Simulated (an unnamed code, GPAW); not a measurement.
# 1T-MnS2 under 1T-ZrO2, AA' in an electric field, part 3 of 3

Aim: the dipole that a field along the normal induces in 1T-MnS2 under 1T-ZrO2, AA'.

GPAW 26.7.0 and the unnamed code; unnamed-code plane waves; layer without images along its normal, relaxation of atoms and in-plane cell, with D3(BJ) dispersion (the session's first sound run).

So far, upper work function (eV): step 3 (the slab's potential) 5.77.

**7. In a field**

Level of this step: GPAW, PAW setups; slab in vacuum (GPAW).

Contents of run.py:

```python
import json
import numpy as np
from ase import Atoms
from gpaw import GPAW, PW
from gpaw.external import ConstantElectricField

slab = Atoms(
    ['S', 'Mn', 'S', 'O', 'Zr', 'O'],
    positions=[
        [1.63778, 0.94557, 8.00000],
        [0.00000, -0.00000, 9.34630],
        [0.00000, 1.89115, 10.68101],
        [1.63778, 0.94557, 13.44190],
        [0.00000, 1.89115, 14.39530],
        [-0.00000, 0.00000, 15.35948]],
    cell=[[3.27556, -0.0, 0.0], [-1.63778, 2.83672, -0.0], [0.0, -0.0, 23.3595]],
    pbc=[True, True, False],
    magmoms=[0.0, 4.0, 0.0, 0.0, 0.0, 0.0])

slab.calc = GPAW(mode=PW(500), xc='PBE', kpts={'size': (12, 12, 1), 'gamma': True},
                 occupations={'name': 'fermi-dirac', 'width': 0.05}, nbands='140%',
                 convergence={'density': 1e-05}, maxiter=200,
                 poissonsolver={'dipolelayer': 'xy'},
                 external=ConstantElectricField(0.05, [0, 0, 1]),
                 symmetry={'tolerance': 1e-3}, txt='slab.txt')
result = {}
energy = slab.get_potential_energy()
fermi = slab.calc.get_fermi_level()
v = slab.calc.get_electrostatic_potential().mean((0, 1)) - fermi
n = slab.calc.get_pseudo_density().mean((0, 1))
L = slab.cell[2, 2]
z = np.arange(len(v)) * L / len(v)
low, high = slab.positions[:, 2].min(), slab.positions[:, 2].max()
below, above = np.interp([low - 5.8, high + 5.8], z, v)
slopes = [np.interp(x, z, np.gradient(v, z)) for x in (low - 5.8, high + 5.8)]
eps = np.array([[slab.calc.get_eigenvalues(k, s) for k in range(len(slab.calc.get_ibz_k_points()))]
                for s in range(slab.calc.get_number_of_spins())]) - fermi
top, bottom = eps[eps < 0].max(), eps[eps > 0].min()
dipole = slab.get_dipole_moment()[2]
print(f'energy {energy:.4f} eV, Fermi level {fermi:.4f} eV, dipole {dipole:.5f} e A')
print(f'potential 5.8 A off the faces, from the Fermi level: lower {below:.4f} eV, upper {above:.4f} eV')
print(f'slope of the potential there: lower {slopes[0]:.5f}, upper {slopes[1]:.5f} eV/A')
print(f'nearest levels on the mesh: {top:.4f} and {bottom:.4f} eV')
print('magnetic moment', round(slab.get_magnetic_moment(), 3))
result.update(energy=energy, fermi=fermi, dipole=dipole, below=below, above=above, slopes=slopes, edges=[top, bottom],
              z=z.tolist(), v=v.tolist(), n=n.tolist(), positions=slab.positions.tolist(),
              forces=slab.get_forces(apply_constraint=False).tolist(), moments=slab.get_magnetic_moments().tolist())
json.dump(result, open('result.json', 'w'))
```

Launch:

```console
OMP_NUM_THREADS=1 OPENBLAS_NUM_THREADS=1 python run.py
```

What it wrote:

```text
energy -46.2025 eV, Fermi level -0.6179 eV, dipole 0.01673 e A
potential 5.8 A off the faces, from the Fermi level: lower 5.9379 eV, upper 5.6130 eV
slope of the potential there: lower -0.00014, upper -0.00041 eV/A
nearest levels on the mesh: -0.0715 and 0.0163 eV
magnetic moment 2.865
```

**8. In a field**

Changes to run.py since step 7:

```diff
@@ -23,3 +23,3 @@
                  poissonsolver={'dipolelayer': 'xy'},
-                 external=ConstantElectricField(0.05, [0, 0, 1]),
+                 external=ConstantElectricField(0.1, [0, 0, 1]),
                  symmetry={'tolerance': 1e-3}, txt='slab.txt')
```

What it wrote:

```text
energy -46.2038 eV, Fermi level -0.6527 eV, dipole 0.03672 e A
potential 5.8 A off the faces, from the Fermi level: lower 6.1741 eV, upper 5.4598 eV
slope of the potential there: lower -0.00014, upper -0.00041 eV/A
nearest levels on the mesh: -0.0717 and 0.0164 eV
magnetic moment 2.865
```

The dipole is now 0.0367 e Å, against -0.0038 in the run without a field.

**9. In a field**

Changes to run.py since step 8:

```diff
@@ -23,3 +23,3 @@
                  poissonsolver={'dipolelayer': 'xy'},
-                 external=ConstantElectricField(0.1, [0, 0, 1]),
+                 external=ConstantElectricField(0.2, [0, 0, 1]),
                  symmetry={'tolerance': 1e-3}, txt='slab.txt')
```

What it wrote:

```text
energy -46.2095 eV, Fermi level -0.7228 eV, dipole 0.07674 e A
potential 5.8 A off the faces, from the Fermi level: lower 6.6474 eV, upper 5.1538 eV
slope of the potential there: lower -0.00014, upper -0.00040 eV/A
nearest levels on the mesh: -0.0720 and 0.0166 eV
magnetic moment 2.865
```

The dipole is now 0.0767 e Å, against -0.0038 in the run without a field.

**10. Field on**

Changes to run.py since step 9:

```diff
@@ -23,3 +23,3 @@
                  poissonsolver={'dipolelayer': 'xy'},
-                 external=ConstantElectricField(0.2, [0, 0, 1]),
+                 external=ConstantElectricField(0.3, [0, 0, 1]),
                  symmetry={'tolerance': 1e-3}, txt='slab.txt')
```

What it wrote:

```text
energy -46.2192 eV, Fermi level -0.7931 eV, dipole 0.11683 e A
potential 5.8 A off the faces, from the Fermi level: lower 7.1220 eV, upper 4.8478 eV
slope of the potential there: lower -0.00014, upper -0.00040 eV/A
nearest levels on the mesh: -0.0724 and 0.0169 eV
magnetic moment 2.865
```

The dipole is now 0.117 e Å, against -0.0038 in the run without a field.

**11. The series**

The members are put on one axis.

This step: induced dipole against applied field (GPAW 26.7.0).

The dipole along the normal by field:

```
field (V/Å)  dipole along the normal (e·Å)
     -0.200                        -0.0831
     -0.100                        -0.0432
     -0.050                        -0.0232
      0.000                       -0.00377
      0.050                         0.0167
      0.100                         0.0367
      0.200                         0.0767
      0.300                          0.117
```

**12. Outcome**

```
work function, upper and lower face            : 5.766 and 5.702 eV
dipole along the normal                        : -0.00377 e Å
induced dipole per field                       : 0.400 e Å per V/Å
out-of-plane polarisability per area, α/(ε0 A) : 7.79 Å
```

The field induces 0.400 e Å per V/Å, a polarisable thickness α/(ε0 A) of 7.79 Å beside 7.36 Å between the outermost nuclei. A perfect conductor would give the distance between its two image planes; a dielectric of thickness t gives t(1 - 1/ε). The two faces differ by 0.064 eV, the step that the slab's dipole makes (e p/(ε0 A) gives 0.073 eV), so the dipole layer is needed. The induced dipole is linear in the field over this range. The layers' spacing was relaxed with a D3(BJ) dispersion term, which the later single points do not need. The two layers were forced onto one 1×1 cell, so each is strained from its own lattice constant, in some pairs by much; the numbers describe this forced stack. One magnetic start was tried; another order may lie lower. The layer's cell and atoms come from the relaxation; spin-orbit coupling and temperature are left out.

[Logs are printed without paths, hosts, clocks, repeated set-up lines and the standing remarks that a program may print on its own settings, such as how far it seeks lower states.]

[Hosts, paths, dates, database ids (printed as entryN), source tags and the programs' standing remarks are cut or masked in the printed files.]
